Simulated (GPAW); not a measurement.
Entries from a set of simulations; values are calculated unless marked as measured.

```
! title: Core-hole calculation of the S K edge in zinc-blende (ZnS)₁₋ₓ(CdS)ₓ at x = 0.75
! method: X-ray absorption from dipole matrix elements to empty bands, plane-wave PAW LDA (and 2 further levels or steps)
! program: GPAW 26.7.0
! settings of one run: absorber element S, edge K, core hole XCH, cutoff 400 eV, 3×3×3 k-mesh, smearing width 0.04 eV, charge keyword -1 e, hole distance 8.086 Å, k mesh spectrum 4×4×4, empty bands 191, core width tabulated 0.59 eV
! cost: 6 runs, 23 min in all on 4 MPI ranks of Arm Neoverse V2, shared host (the runs of this entry)
! absorber and edge: S K, atom 4 of the ground-state input (counted from 1)
! surroundings: 1 Zn at 2.35 Å, 1 Cd at 2.51 Å and 2 Cd at 2.52 Å (distorted tetrahedral)
! highest intensity below 16 eV: 3.2 eV above the zero, height 1.95
! photon energy of the zero, with the added terms: 2457.6 eV (raw 2474.5 eV; LDA puts this hole about 9 eV below PBE, itself good to a few eV)
CELL_PARAMETERS angstrom
0.00000 5.71750 5.71750
5.71750 0.00000 5.71750
5.71750 5.71750 0.00000
ATOMIC_POSITIONS crystal
Cd 0.00205 0.00081 0.99905
S 0.11243 0.13757 0.13742
Zn 0.99853 0.00125 0.50055
S 0.11875 0.11912 0.61773
Zn 0.99964 0.50040 0.00095
S 0.11834 0.61921 0.11882
Cd 0.00258 0.50070 0.50011
S 0.11266 0.63796 0.63773
Cd 0.49754 0.00034 0.99889
S 0.62461 0.12520 0.12470
Cd 0.49886 0.99969 0.50046
S 0.64343 0.11842 0.61760
Cd 0.49784 0.50138 0.00300
S 0.64427 0.61886 0.11860
Cd 0.49797 0.50007 0.49996
S 0.62498 0.62384 0.62668
```

[Logs are printed without paths, hosts, clocks, repeated set-up lines and the standing remarks that a program may print on its own settings, such as how far it seeks lower states.]

[Hosts, paths, dates, database ids (printed as entryN), source tags and the programs' standing remarks are cut or masked in the printed files.]

[Lists of maxima count a maximum above −3 eV only where it reaches 4 % of the highest in the window and stands out from its surroundings by 2 % of it (1.5 % where it reaches 55 %); shoulders and weaker maxima are passed over, and of the rest the first, up to two pre-edge ones and the few strongest are named.]
